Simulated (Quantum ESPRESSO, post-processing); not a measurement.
# 2H-WSSe, 1 layer: a series in biaxial strain, part 8 of 8

Wanted: a table for 2H-WSSe, 1 layer against biaxial strain, and what can be fitted to it.

Quantum ESPRESSO 7.5; plane-wave DFT, PBE, GBRV ultrasoft pseudopotentials.

So far. Step 9 (Relaxation with pw.x, -3 %): The relaxation lowers the energy by 9 meV an atom. Step 12 (Relaxing the ions, 3 %): The relaxation lowers the energy by 7 meV an atom.

## 15. Relaxing the ions, 4 %

Level of this step: plane-wave DFT, PBE, GBRV ultrasoft pseudopotentials (Quantum ESPRESSO 7.5).

m8.relax.in reads:

```
&control
  prefix = 'm8.relax'
  outdir = './out'
  pseudo_dir = './pseudo'
  nstep = 40
  forc_conv_thr = 0.0003
  calculation = 'relax'
  tstress = .true.
/
&system
  ibrav = 0
  nat = 3
  ntyp = 3
  ecutwfc = 50
  ecutrho = 250
  occupations = 'smearing'
  smearing = 'fd'
  degauss = 0.002
/
&electrons
  conv_thr = 1e-09
  mixing_beta = 0.4
  electron_maxstep = 120
  mixing_mode = 'plain'
/
&ions
/
ATOMIC_SPECIES
  Se  78.9710  se_pbe_v1.uspp.F.UPF
  W   183.8400  w_pbe_v1.2.uspp.F.UPF
  S   32.0600  s_pbe_v1.4.uspp.F.UPF
CELL_PARAMETERS angstrom
  3.38096629000000 0.00000000000000 0.00000000000000
  -1.69048314552000 2.92800269632000 0.00000000000000
  0.00000000000000 0.00000000000000 18.60481280800000
ATOMIC_POSITIONS crystal
  Se  0.333333333300 0.666666666700 0.412920566000
  W   0.000000000000 0.000000000000 0.505096584000
  S   0.333333333300 0.666666666700 0.587804651600
K_POINTS automatic
  12 12 1 0 0 0
```

Run with:

```bash
$ OMP_NUM_THREADS=1 mpirun -n 4 pw.x -nk 4 -in m8.relax.in > m8.relax.out
```

The program printed:

```text
[banner, memory and clock lines left out]
Program PWSCF v.7.5 starts
[...]
Message from routine setup:
[...]
number of electrons       =        26.00
     number of Kohn-Sham states=           17
     kinetic-energy cutoff     =      50.0000  Ry
     charge density cutoff     =     250.0000  Ry
[...]
number of k points=    19  Fermi-Dirac smearing, width (Ry)=  0.0020
[...]
Dense  grid:    82827 G-vectors     FFT dimensions: (  36,  36, 180)
[...]
negative rho (up, down):  6.352E-02 0.000E+00
     Starting wfcs are   21 randomized atomic wfcs
[...]
negative rho (up, down):  6.508E-02 0.000E+00
[...]
estimated scf accuracy    <       0.10831107 Ry
[...]
negative rho (up, down):  6.591E-02 0.000E+00
[...]
estimated scf accuracy    <       0.09997437 Ry
[...]
negative rho (up, down):  6.708E-02 0.000E+00
[...]
estimated scf accuracy    <       0.02393968 Ry
[...]
negative rho (up, down):  6.752E-02 0.000E+00
[...]
estimated scf accuracy    <       0.01236895 Ry
[...]
negative rho (up, down):  6.829E-02 0.000E+00
[...]
estimated scf accuracy    <       0.00068924 Ry
[...]
negative rho (up, down):  6.840E-02 0.000E+00
[...]
estimated scf accuracy    <       0.00014544 Ry
[...]
negative rho (up, down):  6.832E-02 0.000E+00
[...]
estimated scf accuracy    <       0.00000630 Ry
[...]
negative rho (up, down):  6.829E-02 0.000E+00
[...]
estimated scf accuracy    <       0.00000307 Ry
[...]
negative rho (up, down):  6.824E-02 0.000E+00
[...]
estimated scf accuracy    <       0.00000009 Ry
[...]
negative rho (up, down):  6.824E-02 0.000E+00
[...]
estimated scf accuracy    <       0.00000007 Ry
[...]
negative rho (up, down):  6.823E-02 0.000E+00
[...]
estimated scf accuracy    <       0.00000001 Ry
[...]
negative rho (up, down):  6.823E-02 0.000E+00
[...]
the Fermi energy is     0.3293 ev
!    total energy              =    -226.98085528 Ry
     estimated scf accuracy    <          1.1E-10 Ry
     smearing contrib. (-TS)   =      -0.00000000 Ry
     internal energy E=F+TS    =    -226.98085528 Ry
[...]
one-electron contribution =    -876.14708849 Ry
     hartree contribution      =     437.99113082 Ry
     xc contribution           =     -79.23695508 Ry
     ewald contribution        =     290.41205746 Ry
     convergence has been achieved in  12 iterations
     negative rho (up, down):  6.823E-02 0.000E+00
[...]
Total force =     0.040917     Total SCF correction =     0.000041
[...]
negative rho (up, down):  6.823E-02 0.000E+00
[...]
negative rho (up, down):  6.823E-02 0.000E+00
[...]
negative rho (up, down):  6.823E-02 0.000E+00
[...]
estimated scf accuracy    <       0.00009059 Ry
[...]
negative rho (up, down):  6.822E-02 0.000E+00
[...]
estimated scf accuracy    <       0.00012478 Ry
[...]
negative rho (up, down):  6.822E-02 0.000E+00
[...]
estimated scf accuracy    <       0.00001164 Ry
[...]
negative rho (up, down):  6.822E-02 0.000E+00
[...]
estimated scf accuracy    <       0.00001274 Ry
[...]
negative rho (up, down):  6.822E-02 0.000E+00
[...]
estimated scf accuracy    <       0.00000039 Ry
[...]
negative rho (up, down):  6.822E-02 0.000E+00
[...]
estimated scf accuracy    <       0.00000013 Ry
[...]
negative rho (up, down):  6.822E-02 0.000E+00
[...]
estimated scf accuracy    <          7.1E-09 Ry
[...]
negative rho (up, down):  6.822E-02 0.000E+00
[...]
the Fermi energy is     0.3197 ev
!    total energy              =    -226.98225694 Ry
     estimated scf accuracy    <          4.3E-10 Ry
     smearing contrib. (-TS)   =      -0.00000000 Ry
     internal energy E=F+TS    =    -226.98225694 Ry
[...]
one-electron contribution =    -879.62802653 Ry
     hartree contribution      =     439.72284487 Ry
     xc contribution           =     -79.26005684 Ry
     ewald contribution        =     292.18298156 Ry
     convergence has been achieved in   8 iterations
     negative rho (up, down):  6.822E-02 0.000E+00
[...]
Total force =     0.027510     Total SCF correction =     0.000073
[...]
negative rho (up, down):  6.822E-02 0.000E+00
[...]
negative rho (up, down):  6.820E-02 0.000E+00
[...]
negative rho (up, down):  6.821E-02 0.000E+00
[...]
estimated scf accuracy    <       0.00010401 Ry
[...]
negative rho (up, down):  6.819E-02 0.000E+00
[...]
estimated scf accuracy    <       0.00012657 Ry
[...]
negative rho (up, down):  6.819E-02 0.000E+00
[...]
estimated scf accuracy    <       0.00001345 Ry
[...]
negative rho (up, down):  6.819E-02 0.000E+00
[...]
estimated scf accuracy    <       0.00001497 Ry
[...]
negative rho (up, down):  6.819E-02 0.000E+00
[...]
estimated scf accuracy    <       0.00000044 Ry
[...]
negative rho (up, down):  6.819E-02 0.000E+00
[...]
estimated scf accuracy    <       0.00000017 Ry
[...]
negative rho (up, down):  6.819E-02 0.000E+00
[...]
estimated scf accuracy    <       0.00000001 Ry
[...]
negative rho (up, down):  6.819E-02 0.000E+00
[...]
estimated scf accuracy    <          4.5E-10 Ry
[...]
negative rho (up, down):  6.819E-02 0.000E+00
[...]
the Fermi energy is     0.3215 ev
!    total energy              =    -226.98315094 Ry
     estimated scf accuracy    <          9.3E-11 Ry
     smearing contrib. (-TS)   =      -0.00000000 Ry
     internal energy E=F+TS    =    -226.98315094 Ry
[...]
one-electron contribution =    -883.44993683 Ry
     hartree contribution      =     441.62314095 Ry
     xc contribution           =     -79.28582663 Ry
     ewald contribution        =     294.12947156 Ry
     convergence has been achieved in   9 iterations
     negative rho (up, down):  6.819E-02 0.000E+00
[...]
Total force =     0.012161     Total SCF correction =     0.000050
[...]
negative rho (up, down):  6.819E-02 0.000E+00
[...]
negative rho (up, down):  6.817E-02 0.000E+00
[...]
negative rho (up, down):  6.818E-02 0.000E+00
[...]
estimated scf accuracy    <       0.00006457 Ry
[...]
negative rho (up, down):  6.817E-02 0.000E+00
[...]
estimated scf accuracy    <       0.00007225 Ry
[...]
negative rho (up, down):  6.817E-02 0.000E+00
[...]
estimated scf accuracy    <       0.00000803 Ry
[...]
negative rho (up, down):  6.817E-02 0.000E+00
[...]
estimated scf accuracy    <       0.00000890 Ry
[...]
negative rho (up, down):  6.817E-02 0.000E+00
[...]
estimated scf accuracy    <       0.00000030 Ry
[...]
negative rho (up, down):  6.817E-02 0.000E+00
[...]
estimated scf accuracy    <       0.00000011 Ry
[...]
negative rho (up, down):  6.817E-02 0.000E+00
[...]
estimated scf accuracy    <          8.5E-09 Ry
[...]
negative rho (up, down):  6.817E-02 0.000E+00
[...]
estimated scf accuracy    <          2.1E-10 Ry
[...]
negative rho (up, down):  6.817E-02 0.000E+00
[...]
the Fermi energy is     0.3135 ev
!    total energy              =    -226.98335972 Ry
     estimated scf accuracy    <          4.7E-11 Ry
     smearing contrib. (-TS)   =      -0.00000000 Ry
     internal energy E=F+TS    =    -226.98335972 Ry
[...]
one-electron contribution =    -886.47773782 Ry
     hartree contribution      =     443.12831091 Ry
     xc contribution           =     -79.30656134 Ry
     ewald contribution        =     295.67262853 Ry
     convergence has been achieved in   9 iterations
     negative rho (up, down):  6.817E-02 0.000E+00
[...]
Total force =     0.000513     Total SCF correction =     0.000039
[...]
negative rho (up, down):  6.817E-02 0.000E+00
[...]
negative rho (up, down):  6.817E-02 0.000E+00
[...]
negative rho (up, down):  6.817E-02 0.000E+00
[...]
estimated scf accuracy    <       0.00000010 Ry
[...]
negative rho (up, down):  6.817E-02 0.000E+00
[...]
estimated scf accuracy    <       0.00000010 Ry
[...]
negative rho (up, down):  6.817E-02 0.000E+00
[...]
estimated scf accuracy    <          8.9E-09 Ry
[...]
negative rho (up, down):  6.817E-02 0.000E+00
[...]
estimated scf accuracy    <       0.00000001 Ry
[...]
negative rho (up, down):  6.817E-02 0.000E+00
[...]
estimated scf accuracy    <          5.4E-10 Ry
[...]
negative rho (up, down):  6.817E-02 0.000E+00
[...]
estimated scf accuracy    <          9.9E-11 Ry
[...]
negative rho (up, down):  6.817E-02 0.000E+00
[...]
the Fermi energy is     0.3126 ev
!    total energy              =    -226.98336008 Ry
     estimated scf accuracy    <          5.6E-12 Ry
     smearing contrib. (-TS)   =      -0.00000000 Ry
     internal energy E=F+TS    =    -226.98336008 Ry
[...]
one-electron contribution =    -886.35532252 Ry
     hartree contribution      =     443.06745722 Ry
     xc contribution           =     -79.30571518 Ry
     ewald contribution        =     295.61022041 Ry
     convergence has been achieved in   7 iterations
     negative rho (up, down):  6.817E-02 0.000E+00
[...]
Total force =     0.000011     Total SCF correction =     0.000012
[...]
negative rho (up, down):  6.817E-02 0.000E+00
[...]
```

Wall time 1.7 min (4 MPI ranks of Arm Neoverse V1, shared host); peak memory 0.91 GiB.

Step by step:

| step | energy less that of the first step (eV) | largest force (eV/Å) |
| --- | --- | --- |
| 1 | 0.0000 | 0.7470 |
| 2 | -0.0191 | 0.5031 |
| 3 | -0.0312 | 0.2234 |
| 4 | -0.0341 | 0.0096 |
| 5 | -0.0341 | 0.0002 |

The atoms that moved most (Å):

| atom | dx | dy | dz | length |
| --- | --- | --- | --- | --- |
| Se1 | 0.000 | 0.000 | 0.045 | 0.045 |
| S3 | 0.000 | 0.000 | -0.045 | 0.045 |

The relaxed structure:

```cif
data_structure
_symmetry_space_group_name_H-M 'P 1'
_symmetry_Int_Tables_number 1
_cell_length_a 3.3810
_cell_length_b 3.3810
_cell_length_c 18.6048
_cell_angle_alpha 90.000
_cell_angle_beta 90.000
_cell_angle_gamma 120.000
_cell_volume 184.18
loop_
_atom_site_label
_atom_site_type_symbol
_atom_site_fract_x
_atom_site_fract_y
_atom_site_fract_z
_atom_site_occupancy
Se1 Se 0.33333 0.66667 0.41534 1
W2 W 0.00000 0.00000 0.50508 1
S3 S 0.33333 0.66667 0.58540 1
```

The relaxation lowers the energy by 11 meV an atom.

Read from the output:

```
free energy  : -3088.2659 eV
Fermi energy : 0.3126 eV
```

## 16. Self-consistent run, 4 %

m8.scf.in reads:

```
&control
  prefix = 'm8.scf'
  outdir = './out'
  pseudo_dir = './pseudo'
  calculation = 'scf'
  tprnfor = .true.
  tefield = .true.
  dipfield = .true.
/
&system
  ibrav = 0
  nat = 3
  ntyp = 3
  ecutwfc = 40
  ecutrho = 200
  occupations = 'smearing'
  smearing = 'fd'
  degauss = 0.002
  edir = 3
  emaxpos = 0.97
  eopreg = 0.04
  eamp = 0.0
  nbnd = 17
/
&electrons
  conv_thr = 1e-09
  mixing_beta = 0.4
  electron_maxstep = 120
  mixing_mode = 'plain'
/
ATOMIC_SPECIES
  Se  78.9710  se_pbe_v1.uspp.F.UPF
  W   183.8400  w_pbe_v1.2.uspp.F.UPF
  S   32.0600  s_pbe_v1.4.uspp.F.UPF
CELL_PARAMETERS angstrom
  3.38096629000000 0.00000000000000 0.00000000000000
  -1.69048314552000 2.92800269632000 0.00000000000000
  0.00000000000000 0.00000000000000 18.60481280800000
ATOMIC_POSITIONS crystal
  Se  0.333333333300 0.666666666700 0.415341838200
  W   0.000000000000 0.000000000000 0.505081201200
  S   0.333333333300 0.666666666700 0.585398762200
K_POINTS automatic
  12 12 1 0 0 0
```

Run with:

```bash
$ OMP_NUM_THREADS=1 mpirun -n 4 pw.x -nk 4 -in m8.scf.in > m8.scf.out
```

The program printed:

```text
[banner, memory and clock lines left out]
Program PWSCF v.7.5 starts
[...]
number of electrons       =        26.00
     number of Kohn-Sham states=           17
     kinetic-energy cutoff     =      40.0000  Ry
     charge density cutoff     =     200.0000  Ry
[...]
number of k points=    74  Fermi-Dirac smearing, width (Ry)=  0.0020
[...]
Dense  grid:    59325 G-vectors     FFT dimensions: (  30,  30, 160)
[...]
negative rho (up, down):  6.452E-02 0.000E+00
[...]
Starting wfcs are   21 randomized atomic wfcs
[...]
negative rho (up, down):  6.539E-02 0.000E+00
[...]
estimated scf accuracy    <       0.11033342 Ry
[...]
negative rho (up, down):  6.585E-02 0.000E+00
[...]
estimated scf accuracy    <       0.18163451 Ry
[...]
negative rho (up, down):  6.656E-02 0.000E+00
[...]
estimated scf accuracy    <       0.05413771 Ry
[...]
negative rho (up, down):  6.699E-02 0.000E+00
[...]
estimated scf accuracy    <       0.01422832 Ry
[...]
negative rho (up, down):  6.754E-02 0.000E+00
[...]
estimated scf accuracy    <       0.00074325 Ry
[...]
negative rho (up, down):  6.761E-02 0.000E+00
[...]
estimated scf accuracy    <       0.00023997 Ry
[...]
negative rho (up, down):  6.759E-02 0.000E+00
[...]
estimated scf accuracy    <       0.00001197 Ry
[...]
negative rho (up, down):  6.756E-02 0.000E+00
[...]
estimated scf accuracy    <       0.00000204 Ry
[...]
negative rho (up, down):  6.754E-02 0.000E+00
[...]
estimated scf accuracy    <       0.00000016 Ry
[...]
negative rho (up, down):  6.753E-02 0.000E+00
[...]
estimated scf accuracy    <       0.00000002 Ry
[...]
negative rho (up, down):  6.753E-02 0.000E+00
[...]
Total length         33.7517 bohr
[...]
estimated scf accuracy    <          9.3E-09 Ry
[...]
negative rho (up, down):  6.753E-02 0.000E+00
[...]
Computed dipole along edir(3) :
        Dipole               -0.0715 Ry au,         -0.1818 Debye
        Dipole field         -0.0007 Ry au,
        Potential amp.        0.0488 Ry
        Total length         33.7517 bohr
[...]
the Fermi energy is     0.3182 ev
!    total energy              =    -226.97808050 Ry
     estimated scf accuracy    <          8.4E-11 Ry
     smearing contrib. (-TS)   =      -0.00000000 Ry
     internal energy E=F+TS    =    -226.97808050 Ry
[...]
one-electron contribution =    -886.32980476 Ry
     hartree contribution      =     443.04801133 Ry
     xc contribution           =     -79.30655923 Ry
     ewald contribution        =     295.61022046 Ry
     electric field correction =       0.00005170 Ry
     convergence has been achieved in  12 iterations
     negative rho (up, down):  6.753E-02 0.000E+00
[...]
Total force =     0.000115     Total SCF correction =     0.000021
[...]
```

The job ended after 40 s (4 MPI ranks; peak memory 0.6 GiB; 2.7 min of CPU time).

This step gave:

* free energy: -3088.1941 eV
* Fermi energy: 0.3182 eV
* dipole along the normal: -0.03785 e·Å
* valence top, on the run's zero: -0.1238 eV
* conduction bottom, on the run's zero: 0.7752 eV
* gap by band count: 0.8991 eV

## 17. Self-consistent run, 4 %

Level of this step: plane-wave DFT, PBE, PseudoDojo fully relativistic norm-conserving pseudopotentials (Quantum ESPRESSO 7.5).

m8.soc.in reads:

```
&control
  prefix = 'm8.soc'
  outdir = './out'
  pseudo_dir = './pseudo'
  calculation = 'scf'
  tprnfor = .true.
/
&system
  ibrav = 0
  nat = 3
  ntyp = 3
  ecutwfc = 78
  ecutrho = 312
  occupations = 'smearing'
  smearing = 'fd'
  degauss = 0.002
  noncolin = .true.
  lspinorb = .true.
  nbnd = 42
/
&electrons
  conv_thr = 1e-07
  mixing_beta = 0.4
  electron_maxstep = 120
  mixing_mode = 'plain'
/
ATOMIC_SPECIES
  Se  78.9710  Se.dojo-fr-pbe-0.4-standard.upf
  W   183.8400  W.dojo-fr-pbe-0.4-standard.upf
  S   32.0600  S.dojo-fr-pbe-0.4-standard.upf
CELL_PARAMETERS angstrom
  3.38096629000000 0.00000000000000 0.00000000000000
  -1.69048314552000 2.92800269632000 0.00000000000000
  0.00000000000000 0.00000000000000 18.60481280800000
ATOMIC_POSITIONS crystal
  Se  0.333333333300 0.666666666700 0.415341838200
  W   0.000000000000 0.000000000000 0.505081201200
  S   0.333333333300 0.666666666700 0.585398762200
K_POINTS automatic
  6 6 1 0 0 0
```

Run with:

```bash
$ OMP_NUM_THREADS=1 mpirun -n 4 pw.x -nk 2 -in m8.soc.in > m8.soc.out
```

The program printed:

```text
[banner, memory and clock lines left out]
Program PWSCF v.7.5 starts
[...]
Message from routine setup:
[...]
number of electrons       =        36.00
     number of Kohn-Sham states=           42
     kinetic-energy cutoff     =      78.0000  Ry
     charge density cutoff     =     312.0000  Ry
[...]
number of k points=     7  Fermi-Dirac smearing, width (Ry)=  0.0020
[...]
Dense  grid:   115511 G-vectors     FFT dimensions: (  36,  36, 200)
[...]
negative rho (up, down):  2.905E-05 0.000E+00
     Starting wfcs are   46 randomized atomic wfcs
[...]
negative rho (up, down):  1.530E-05 0.000E+00
[...]
estimated scf accuracy    <       0.09616418 Ry
[...]
negative rho (up, down):  1.112E-05 0.000E+00
[...]
estimated scf accuracy    <       0.06822179 Ry
[...]
negative rho (up, down):  5.376E-06 0.000E+00
[...]
estimated scf accuracy    <       0.01679311 Ry
[...]
negative rho (up, down):  3.008E-06 0.000E+00
[...]
estimated scf accuracy    <       0.00448681 Ry
[...]
negative rho (up, down):  3.142E-07 0.000E+00
[...]
estimated scf accuracy    <       0.00055664 Ry
[...]
negative rho (up, down):  4.518E-08 0.000E+00
[...]
estimated scf accuracy    <       0.00034991 Ry
[...]
estimated scf accuracy    <       0.00008535 Ry
[...]
estimated scf accuracy    <       0.00001094 Ry
[...]
estimated scf accuracy    <       0.00000048 Ry
[...]
estimated scf accuracy    <       0.00000026 Ry
[...]
the Fermi energy is     0.6907 ev
!    total energy              =    -416.63817627 Ry
     estimated scf accuracy    <       0.00000006 Ry
     smearing contrib. (-TS)   =      -0.00000000 Ry
     internal energy E=F+TS    =    -416.63817627 Ry
[...]
one-electron contribution =   -1738.72039801 Ry
     hartree contribution      =     865.79497455 Ry
     xc contribution           =     -87.91271661 Ry
     ewald contribution        =     544.19996379 Ry
     convergence has been achieved in  11 iterations
[...]
Total force =     0.001733     Total SCF correction =     0.001476
[...]
```

The job ended after 65 s (4 MPI ranks; peak memory 0.9 GiB).

Numbers from this step:

- free energy: -5668.6512 eV
- Fermi energy: 0.6907 eV
- valence top, on the run's zero: 0.2662 eV
- conduction bottom, on the run's zero: 1.127 eV
- gap by band count: 0.8609 eV

## 18. The series side by side

The series in one table, energies over the lowest:

| biaxial strain | energy (eV) | gap along the path (eV) | upper vacuum level over the valence top of the mesh (eV) | lower vacuum level over that top (eV) | gap with spin-orbit coupling (eV) |
| --- | --- | --- | --- | --- | --- |
| -4 % | 0.1636 | 1.597 | 5.656 | 4.887 | 1.319 |
| -3 % | 0.0909 | 1.654 | 5.682 | 4.922 | 1.359 |
| -2 % | 0.0404 | 1.709 | 5.712 | 4.961 | 1.398 |
| -1 % | 0.0105 | 1.761 | 5.745 | 5.004 | 1.435 |
| 0 % | 0.0000 | 1.704 | 5.782 | 5.051 | 1.435 |
| 1 % | 0.0077 | 1.533 | 5.776 | 5.054 | 1.31 |
| 2 % | 0.0324 | 1.305 | 5.706 | 4.994 | 1.196 |
| 3 % | 0.0733 | 1.094 | 5.644 | 4.942 | 1.05 |
| 4 % | 0.1293 | 0.8991 | 5.589 | 4.898 | 0.8623 |

## 19. Worked from the printed numbers

A parabola through the energies within ±2 % has E = 91.02 eV × ε² -0.188 eV × ε; for the curvature, over A = 9.153 Å² this is 91.02 × 1/9.153 × 16.02 = 159 N/m.

## 20. Summary of results

| Quantity | Value |
| --- | --- |
| C11 + C12 | 159 N/m |
| gap along the path, at -4 % and at 4 % | 1.60, 0.90 eV |
| upper vacuum level over the valence top of the mesh, at -4 % and at 4 % | 5.66, 5.59 eV |
| lower vacuum level over that top, at -4 % and at 4 % | 4.89, 4.90 eV |
| gap with spin-orbit coupling, at -4 % and at 4 % | 1.32, 0.86 eV |

In words: The series holds 9 members; C11 + C12: 159 N/m (PBE, GBRV ultrasoft). The energy is lowest near zero strain. From -4 % to 4 % the gap along the path goes from 1.60 to 0.90 eV by way of 1.76 at -1 %. From -4 % to 4 % the upper vacuum level over the valence top of the mesh goes from 5.66 to 5.59 eV by way of 5.78 at 0 %. From -4 % to 4 % the lower vacuum level over that top goes from 4.89 to 4.90 eV by way of 5.05 at 1 %. From -4 % to 4 % the gap with spin-orbit coupling goes from 1.32 to 0.86 eV by way of 1.44 at 0 %. Semilocal gaps are too small; the 1×1 cell can't ripple over many cells under compression as a free sheet would.

[Logs are printed without paths, hosts, clocks, repeated set-up lines and the standing remarks that a program may print on its own settings, such as how far it seeks lower states.]

[Hosts, paths, dates, database ids (printed as entryN), source tags and the programs' standing remarks are cut or masked in the printed files.]

[Maps of the electrostatic potential energy from the unnamed code leave out the sawtooth potential of an applied field or a dipole correction, so their vacuum need not be flat; planar profiles and work functions include it.]
